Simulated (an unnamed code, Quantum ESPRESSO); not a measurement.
# BeC2 (I4/mmm): zone-centre phonons, part 2 of 3

Which modes does BeC2 (I4/mmm) have at the zone centre?

Quantum ESPRESSO 7.5; DFT LDA, scalar-relativistic, plane waves, JTH PAW pseudopotentials.

So far. Step 2 (A probe with smearing): No gap opens on this mesh, so smearing is kept; the start stands at 494 GPa. The relaxed cell has a = 3.543, c = 4.647 Å (conventional setting).

The structure was built from a prototype and need not be the compound's stable phase.

### Step 5. Ground state

The response is built on this ground state, so it is converged far tighter than an energy would need. Smearing stays on, as the first look found no gap above 0.3 eV.

scf.in

```
&control
   calculation = 'scf'
   prefix = 'x'
   outdir = './tmp'
   pseudo_dir = './pseudo'
   tprnfor = .true.
   tstress = .true.
/
&system
   ibrav = 0
   nat = 3
   ntyp = 2
   ecutwfc = 50.0
   ecutrho = 250.0
   occupations = 'smearing'
   smearing = 'mv'
   degauss = 0.02
/
&electrons
   conv_thr = 1.0d-12
   mixing_beta = 0.7
   electron_maxstep = 100
/
ATOMIC_SPECIES
 Be      9.0122  Be.upf
 C      12.0110  C.upf
CELL_PARAMETERS angstrom
    -1.771538700    1.771538700    2.323666544
     1.771538700   -1.771538700    2.323666544
     1.771538700    1.771538700   -2.323666544
ATOMIC_POSITIONS crystal
 Be     0.000000000   0.000000000   0.000000000
 C      0.633964333   0.633964333   0.000000000
 C      0.366035667   0.366035667   0.000000000
K_POINTS automatic
 16 16 16 0 0 0
```

Run with:

```console
$ OMP_NUM_THREADS=1 mpirun -n 4 pw.x -nk 4 -in scf.in > scf.out
```

The log of the run:

```text
[banners, grids, parts of the stress and lines that vanish by symmetry left out]
[banner, memory and clock lines left out]
Program PWSCF v.7.5

[...]
kinetic-energy cutoff     =      50.0000  Ry
     charge density cutoff     =     250.0000  Ry
     scf convergence threshold =      1.0E-12
[...]
Exchange-correlation= SLA PW NOGX NOGC
                           (   1   4   0   0   0   0   0)
[...]
16 Sym. Ops., with inversion, found
[...]
number of k points=   349  Marzari-Vanderbilt smearing, width (Ry)=  0.0200
[...]
End of self-consistent calculation
[...]
the Fermi energy is     5.6583 ev
!    total energy              =     -64.64516897 Ry
[...]
convergence has been achieved in   9 iterations
[...]
atom    1 type  1   force =     0.00000000    0.00000000    0.00000000
     atom    2 type  2   force =    -0.00000000   -0.00000000   -0.00019246
     atom    3 type  2   force =     0.00000000   -0.00000000    0.00019246
     Total force =     0.000272     Total SCF correction =     0.000000
[...]
total   stress  (Ry/bohr**3)                   (kbar)     P=       -2.39
[...]
XML data file, charge density, pseudopotentials, collected wavefunctions
```

Read from the output:

- pressure: -0.2393 GPa

The cell stands at -0.24 GPa, close enough for stiff modes, while soft ones can move.

### Step 6. Linear response at Γ

At q = 0 one unit cell holds all displacements; symmetry groups them into irreducible representations that are solved one by one. With smeared occupations no response to a homogeneous field can be asked.

ph.in

```
phonons
&inputph
   prefix = 'x'
   outdir = './tmp'
   fildyn = 'g.dyn'
   tr2_ph = 1.0d-18
   alpha_mix(1) = 0.4
   nmix_ph = 8
/
0.000000000000 0.000000000000 0.000000000000
```

Run with:

```console
$ OMP_NUM_THREADS=1 mpirun -n 4 ph.x -nk 4 -in ph.in > ph.out
```

The log of the run:

```text
[banners, grids, parts of the stress and lines that vanish by symmetry left out]
[banner, memory and clock lines left out]
Program PHONON v.7.5

     ./tmp/x.save/

     file Be.upf: wavefunction(s)  2P 0P renormalized
     file C.upf: wavefunction(s)  0S 2P 0P renormalized

     IMPORTANT: XC functional enforced from input :
     Exchange-correlation= PW
                           (   1   4   0   0   0   0   0)
     Any further DFT definition will be discarded
     Please, verify this is what you really want

     G-vector sticks info

     Check: negative core charge=   -0.000035
     Reading collected, re-writing distributed wavefunctions in ./tmp/

     Number and degeneracy of irreps per q-point
       N         xq(1)         xq(2)         xq(3)   N irreps
       1   0.000000000   0.000000000   0.000000000       6
        1   2   1   1   2   2

     Calculation of q =    0.0000000   0.0000000   0.0000000

     phonons

     bravais-lattice index     =            0
     lattice parameter (alat)  =       6.4573  a.u.
     unit-cell volume          =     196.8483 (a.u.)^3
     number of atoms/cell      =            3
     number of atomic types    =            2
     kinetic-energy cut-off    =      50.0000  Ry
     charge density cut-off    =     250.0000  Ry
     convergence threshold     =      1.0E-18
     beta                      =       0.4000
     number of iterations used =            8
     Exchange-correlation= PW
                           (   1   4   0   0   0   0   0)

     celldm(1)=    6.45726  celldm(2)=    0.00000  celldm(3)=    0.00000
     celldm(4)=    0.00000  celldm(5)=    0.00000  celldm(6)=    0.00000

     crystal axes: (cart. coord. in units of alat)
               a(1) = ( -0.5184  0.5184  0.6800 )
               a(2) = (  0.5184 -0.5184  0.6800 )
               a(3) = (  0.5184  0.5184 -0.6800 )

     reciprocal axes: (cart. coord. in units 2 pi/alat)
               b(1) = ( -0.0000  0.9644  0.7353 )
               b(2) = (  0.9644 -0.0000  0.7353 )
               b(3) = (  0.9644  0.9644  0.0000 )

     Atoms inside the unit cell:

     Cartesian axes

     site n.  atom      mass           positions (alat units)
        1  Be      9.0122   tau(    1) = (    0.00000    0.00000    0.00000  )
        2  C      12.0110   tau(    2) = (   -0.00000   -0.00000    0.86222  )
        3  C      12.0110   tau(    3) = (    0.00000    0.00000    0.49783  )

     Computing dynamical matrix for
                    q = (   0.0000000   0.0000000   0.0000000 )

     17 Sym.Ops. (with q -> -q+G )

     G cutoff =  264.0443  (  13163 G-vectors)     FFT grid: ( 36, 36, 36)
     G cutoff =  211.2354  (   9367 G-vectors)  smooth grid: ( 30, 30, 30)

     number of k points=   349  Marzari-Vanderbilt smearing, width (Ry)=  0.0200

     PseudoPot. # 1 for Be read from file:
     ./pseudo/Be.upf
     Pseudo is Projector augmented-wave + core cor, Zval =  4.0
     Shape of augmentation charge: SINC**2
     Using radial grid of  888 points,  4 beta functions with:
                l(1) =   0
                l(2) =   0
                l(3) =   1
                l(4) =   1
     Q(r) pseudized with 0 coefficients

     PseudoPot. # 2 for C  read from file:
     ./pseudo/C.upf
     Pseudo is Projector augmented-wave + core cor, Zval =  4.0
     Shape of augmentation charge: SINC**2
     Using radial grid of  920 points,  4 beta functions with:
                l(1) =   0
                l(2) =   0
                l(3) =   1
                l(4) =   1
     Q(r) pseudized with 0 coefficients

     Mode symmetry, D_4h(4/mmm) point group:

     Atomic displacements:
     There are    6 irreducible representations

     Representation     1      1 modes -  To be done

     Representation     2      2 modes -  To be done

     Representation     3      1 modes -  To be done

     Representation     4      1 modes -  To be done

     Representation     5      2 modes -  To be done

     Representation     6      2 modes -  To be done

     Alpha used in Ewald sum =   2.5000

     Representation #   1 mode #   1

     Self-consistent Calculation

     Pert. #  1: Fermi energy shift (Ry) =    -1.2870E+03     0.0000E+00

      iter #   1   av.it.:   6.9
      thresh= 1.000E-02 alpha_mix =  0.400 |ddv_scf|^2 =  6.368E-06

     Pert. #  1: Fermi energy shift (Ry) =     5.8320E+01     0.0000E+00

      iter #   2   av.it.:  10.8
      thresh= 2.524E-04 alpha_mix =  0.400 |ddv_scf|^2 =  2.302E-07

     Pert. #  1: Fermi energy shift (Ry) =    -2.2207E+01     0.0000E+00

      iter #   3   av.it.:  10.8
      thresh= 4.798E-05 alpha_mix =  0.400 |ddv_scf|^2 =  1.938E-08

     Pert. #  1: Fermi energy shift (Ry) =    -4.6673E+00     0.0000E+00

      iter #   4   av.it.:  11.5
      thresh= 1.392E-05 alpha_mix =  0.400 |ddv_scf|^2 =  4.206E-10

     Pert. #  1: Fermi energy shift (Ry) =    -7.0552E+00     0.0000E+00

      iter #   5   av.it.:  11.2
      thresh= 2.051E-06 alpha_mix =  0.400 |ddv_scf|^2 =  2.075E-12

     Pert. #  1: Fermi energy shift (Ry) =    -6.9048E+00     0.0000E+00

      iter #   6   av.it.:  10.9
      thresh= 1.440E-07 alpha_mix =  0.400 |ddv_scf|^2 =  3.915E-13

     Pert. #  1: Fermi energy shift (Ry) =    -6.8875E+00     0.0000E+00

      iter #   7   av.it.:  11.3
      thresh= 6.257E-08 alpha_mix =  0.400 |ddv_scf|^2 =  4.829E-15

     Pert. #  1: Fermi energy shift (Ry) =    -6.8935E+00     0.0000E+00

      iter #   8   av.it.:  11.3
      thresh= 6.949E-09 alpha_mix =  0.400 |ddv_scf|^2 =  1.479E-17

     Pert. #  1: Fermi energy shift (Ry) =    -6.8932E+00     0.0000E+00

      iter #   9   av.it.:  10.6
      thresh= 3.846E-10 alpha_mix =  0.400 |ddv_scf|^2 =  2.280E-18

     Pert. #  1: Fermi energy shift (Ry) =    -6.8932E+00     0.0000E+00

      iter #  10   av.it.:  11.3
      thresh= 1.510E-10 alpha_mix =  0.400 |ddv_scf|^2 =  2.329E-21

     End of self-consistent calculation

     Convergence has been achieved

     Representation #   2 modes #   2   3

     Self-consistent Calculation
      iter #   1   av.it.:   6.2
      thresh= 1.000E-02 alpha_mix =  0.400 |ddv_scf|^2 =  2.684E-07
      iter #   2   av.it.:  11.1
      thresh= 5.181E-05 alpha_mix =  0.400 |ddv_scf|^2 =  3.843E-08
      iter #   3   av.it.:  11.7
      thresh= 1.960E-05 alpha_mix =  0.400 |ddv_scf|^2 =  5.887E-10
      iter #   4   av.it.:  11.6
      thresh= 2.426E-06 alpha_mix =  0.400 |ddv_scf|^2 =  1.572E-12
[...]
End of self-consistent calculation

     Convergence has been achieved

     Representation #   3 mode #   4

     Self-consistent Calculation
[...]
End of self-consistent calculation

     Convergence has been achieved

     Representation #   4 mode #   5

     Self-consistent Calculation
[...]
End of self-consistent calculation

     Convergence has been achieved

     Representation #   5 modes #   6   7

     Self-consistent Calculation
[...]
End of self-consistent calculation

     Convergence has been achieved

     Representation #   6 modes #   8   9

     Self-consistent Calculation
[...]
iter #   3   av.it.:  12.3
      thresh= 3.002E-05 alpha_mix =  0.400 |ddv_scf|^2 =  6.654E-10
      iter #   4   av.it.:  12.5
      thresh= 2.580E-06 alpha_mix =  0.400 |ddv_scf|^2 =  7.201E-12
      iter #   5   av.it.:  12.0
      thresh= 2.683E-07 alpha_mix =  0.400 |ddv_scf|^2 =  1.077E-12
      iter #   6   av.it.:  12.5
      thresh= 1.038E-07 alpha_mix =  0.400 |ddv_scf|^2 =  8.479E-14
      iter #   7   av.it.:  12.5
      thresh= 2.912E-08 alpha_mix =  0.400 |ddv_scf|^2 =  2.043E-16
      iter #   8   av.it.:  12.2
      thresh= 1.429E-09 alpha_mix =  0.400 |ddv_scf|^2 =  3.489E-17
      iter #   9   av.it.:  12.8
      thresh= 5.907E-10 alpha_mix =  0.400 |ddv_scf|^2 =  8.889E-20

     End of self-consistent calculation

     Convergence has been achieved

     Number of q in the star =    1
     List of q in the star:
          1   0.000000000   0.000000000   0.000000000

     Diagonalizing the dynamical matrix

     q = (    0.000000000   0.000000000   0.000000000 )

 **************************************************************************
     freq (    1) =     -12.818189 [THz] =    -427.568762 [cm-1]
     freq (    2) =     -12.818189 [THz] =    -427.568762 [cm-1]
     freq (    3) =       0.099344 [THz] =       3.313746 [cm-1]
     freq (    4) =       0.111116 [THz] =       3.706418 [cm-1]
     freq (    5) =       0.111116 [THz] =       3.706418 [cm-1]
     freq (    6) =      12.987804 [THz] =     433.226511 [cm-1]
     freq (    7) =      12.987804 [THz] =     433.226511 [cm-1]
     freq (    8) =      32.547921 [THz] =    1085.681772 [cm-1]
     freq (    9) =      59.422617 [THz] =    1982.125146 [cm-1]
 **************************************************************************

     Mode symmetry, D_4h(4/mmm) point group:

     freq (   1-   2) =       -427.6  [cm-1]   --> E_u  X_5' M_5'  I
     freq (   3-   3) =          3.3  [cm-1]   --> A_2u X_4' M_4'  I
     freq (   4-   5) =          3.7  [cm-1]   --> E_u  X_5' M_5'  I
     freq (   6-   7) =        433.2  [cm-1]   --> E_g  X_5  M_5   R
     freq (   8-   8) =       1085.7  [cm-1]   --> A_2u X_4' M_4'  I
     freq (   9-   9) =       1982.1  [cm-1]   --> A_1g X_1  M_1   R
```

This step gave:

| Property | Result |
| --- | --- |
| largest acoustic frequency at the zone centre before the sum rule | 3.71 cm⁻¹ |
| highest optical zone-centre mode (no LO-TO term) | 1982 cm⁻¹ |
| lowest optical zone-centre mode | -427.6 cm⁻¹ |

The acoustic modes at Γ come out as far as 3.7 cm⁻¹ from zero, where they should vanish, a small numerical error. The lowest optical mode is imaginary, 428i cm⁻¹, an instability at this level and on this k mesh.

### Step 7. Zone-centre analysis

A rigid shift of the crystal must cost nothing, but grids and finite bases break this; the acoustic sum rule is imposed before the matrix is diagonalised again.

dynmat.in

```
&input
   fildyn = 'g.dyn'
   asr = 'crystal'
   fileig = 'dynmat.eig'
/
```

Run with:

```console
$ dynmat.x -in dynmat.in > dynmat.out
```

The log of the run:

```text
[banner, memory and clock lines left out]
Program DYNMAT v.7.5

     Reading Dynamical Matrix from file g.dyn
     ...Force constants read
     ...epsilon and Z* not read (not found on file)
     Acoustic Sum Rule: || Z*(ASR) - Z*(orig)|| =    0.000000E+00
     Acoustic Sum Rule: ||dyn(ASR) - dyn(orig)||=    3.061984E-05
     A direction for q was not specified:TO-LO splitting will be absent

     Polarizability (A^3 units)
     multiply by 1.000000 for Clausius-Mossotti correction
         0.000000    0.000000    0.000000
         0.000000    0.000000    0.000000
         0.000000    0.000000    0.000000

     IR activities are in (D/A)^2/amu units

# mode   [cm-1]    [THz]      IR
    1   -427.57  -12.8181    0.0000
    2   -427.57  -12.8181    0.0000
    3     -0.00   -0.0000    0.0000
    4     -0.00   -0.0000    0.0000
    5     -0.00   -0.0000    0.0000
    6    433.23   12.9878    0.0000
    7    433.23   12.9878    0.0000
    8   1085.68   32.5480    0.0000
    9   1982.13   59.4226    0.0000

[end of the log left out, with the tail of the file of modes that dynmat.x writes under the same name]
```

Unit eigenvectors of the mass-weighted matrix after the sum rule; no LO-TO term. Modes at Γ, with each element's share of the kinetic energy (negative means imaginary):

```
mode  frequency (cm⁻¹)  Be %  C %
   1            -427.6    73   27
   2            -427.6    73   27
   3               0.0    27   73
   4               0.0    27   73
   5               0.0    27   73
   6             433.2     0  100
   7             433.2     0  100
   8            1085.7    73   27
   9            1982.1     0  100
```

Displacements in mode 1 (-427.6 cm⁻¹), the largest set to 1:
```
Be1  1.00  0.00  0.00
C2  -0.38  0.00  0.00
C3  -0.38  0.00  0.00
```

Displacements in mode 9 (1982.1 cm⁻¹), the largest set to 1:
```
Be1  0.00  0.00  0.00
C2   0.00  0.00  1.00
C3   0.00  0.00 -1.00
```

The rule moves no optical mode by more than 0.1 cm⁻¹.

### Step 8. Sum rules set otherwise: a sum rule for molecules or wires on a crystal

This rule also removes rotations, which suits molecules and not a crystal; it is tried to see the harm.

dynmat.in

```
&input
   fildyn = 'g.dyn'
   asr = 'zero-dim'
   fileig = 'dynmat.eig'
/
```

Run with:

```console
$ dynmat.x -in dynmat.in > dynmat.out
```

The log of the run:

```text
[banner, memory and clock lines left out]
Program DYNMAT v.7.5

     Reading Dynamical Matrix from file g.dyn
     ...Force constants read
     ...epsilon and Z* not read (not found on file)
     Acoustic Sum Rule: || Z*(ASR) - Z*(orig)|| =    0.000000E+00
     Acoustic Sum Rule: ||dyn(ASR) - dyn(orig)||=    2.611119E-01
     A direction for q was not specified:TO-LO splitting will be absent

     Polarizability (A^3 units)
     multiply by 1.000000 for Clausius-Mossotti correction
         0.000000    0.000000    0.000000
         0.000000    0.000000    0.000000
         0.000000    0.000000    0.000000

     IR activities are in (D/A)^2/amu units

# mode   [cm-1]    [THz]      IR
    1     -0.00   -0.0000    0.0000
    2     -0.00   -0.0000    0.0000
    3      0.00    0.0000    0.0000
    4      0.00    0.0000    0.0000
    5      0.00    0.0000    0.0000
    6    364.61   10.9309    0.0000
    7    364.61   10.9309    0.0000
    8   1085.68   32.5480    0.0000
    9   1982.13   59.4226    0.0000

[end of the log left out, with the tail of the file of modes that dynmat.x writes under the same name]
```

The run ended normally, but on settings that are not sound.

The fault: a sum rule for molecules or wires on a crystal; 2 optical modes are projected out to zero frequency, as if they were rotations.

For a crystal the rule has to be 'simple' or 'crystal'.

Zone-centre frequencies as printed; negative means imaginary. Modes:

```
mode  frequency (cm⁻¹)
   1                 0
   2                 0
   3                 0
   4                 0
   5                 0
   6             364.6
   7             364.6
   8              1086
   9              1982
```

### Step 9. Sum rules set otherwise (asr no)

Without the rule the raw error of the acoustic modes shows.

dynmat.in

```
&input
   fildyn = 'g.dyn'
   asr = 'no'
   fileig = 'dynmat.eig'
/
```

Run with:

```console
$ dynmat.x -in dynmat.in > dynmat.out
```

The log of the run:

```text
[banner, memory and clock lines left out]
Program DYNMAT v.7.5

     Reading Dynamical Matrix from file g.dyn
     ...Force constants read
     ...epsilon and Z* not read (not found on file)
     A direction for q was not specified:TO-LO splitting will be absent

     Polarizability (A^3 units)
     multiply by 1.000000 for Clausius-Mossotti correction
         0.000000    0.000000    0.000000
         0.000000    0.000000    0.000000
         0.000000    0.000000    0.000000

     IR activities are in (D/A)^2/amu units

# mode   [cm-1]    [THz]      IR
    1   -427.57  -12.8182    0.0000
    2   -427.57  -12.8182    0.0000
    3      3.31    0.0994    0.0000
    4      3.71    0.1111    0.0000
    5      3.71    0.1111    0.0000
    6    433.23   12.9878    0.0000
    7    433.23   12.9878    0.0000
    8   1085.68   32.5479    0.0000
    9   1982.13   59.4226    0.0000

cm-1]
[end of the log left out, with the tail of the file of modes that dynmat.x writes under the same name]
```

Zone-centre frequencies as printed; negative means imaginary. Modes:

```
mode  frequency (cm⁻¹)
   1            -427.6
   2            -427.6
   3              3.31
   4              3.71
   5              3.71
   6             433.2
   7             433.2
   8              1086
   9              1982
```

Against the first rule no mode moves by more than 3.8 cm⁻¹.

(Continued in part 3 of 3.)

[Host names and launcher messages were left out of these logs when they were recorded.]

[Logs are printed without paths, hosts, clocks, repeated set-up lines and the standing remarks that a program may print on its own settings, such as how far it seeks lower states.]

[Hosts, paths, dates, database ids (printed as entryN), source tags and the programs' standing remarks are cut or masked in the printed files.]
